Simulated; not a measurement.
## Ge in Pt(111), 2x2: scattering by a point defect

The cell holds 44 atoms: 43 Pt and 1 Ge. Cell: a = 5.546 Å, b = 5.546 Å, c = 24.958 Å, α = 86.8°, β = 93.2°, γ = 120.0°. It derives from Pt. Regions: lead, 24 atoms (24 Pt); scattering region, 20 atoms (19 Pt and 1 Ge). The structure is stacked along c, and the current runs across the ab planes.

```
method                                                          : plane-wave DFT, PBE, PAW files; ballistic transport by layer matching (Landauer), zero bias; PAW set soft_1 (and 1 further level or step)
program                                                         : unnamed code
settings of one run                                             : cutoff 420 eV, 5×5×1 k-mesh, Fermi-Dirac occupations, smearing width 0.1 eV, face Pt(111), defect Ge, site substitutional, lateral cell 2x2, PAW set soft 1
cost                                                            : 1 run, 7 min in all on 4 threads of Arm Neoverse V1, shared host (the runs of this entry)
notes                                                           : Spin-orbit coupling is left out, which matters for Pt.
share of channels that pass, rigid                              : 0.646
area resistance, rigid                                          : 0.270 fΩ m²
resistivity per at.% from the area resistance, times 3/4, rigid : 3.58 µΩ cm
```

The plane of defects adds 0.27 fΩ m². Scaled to one atomic per cent that is 4.8 µΩ cm as it stands and 3.6 with the factor 3/4 for isotropic scattering on a spherical Fermi surface; with the reflection in place of the resistance taken as linear in the density it would be 2.3. These are rough estimates of the dilute value, not bounds. One Ge in each 2x2 cell reflects 35 % of the lead's channels.

[Logs are printed without paths, hosts, clocks, repeated set-up lines and the standing remarks that a program may print on its own settings, such as how far it seeks lower states.]

[Hosts, paths, dates, database ids (printed as entryN), source tags and the programs' standing remarks are cut or masked in the printed files.]
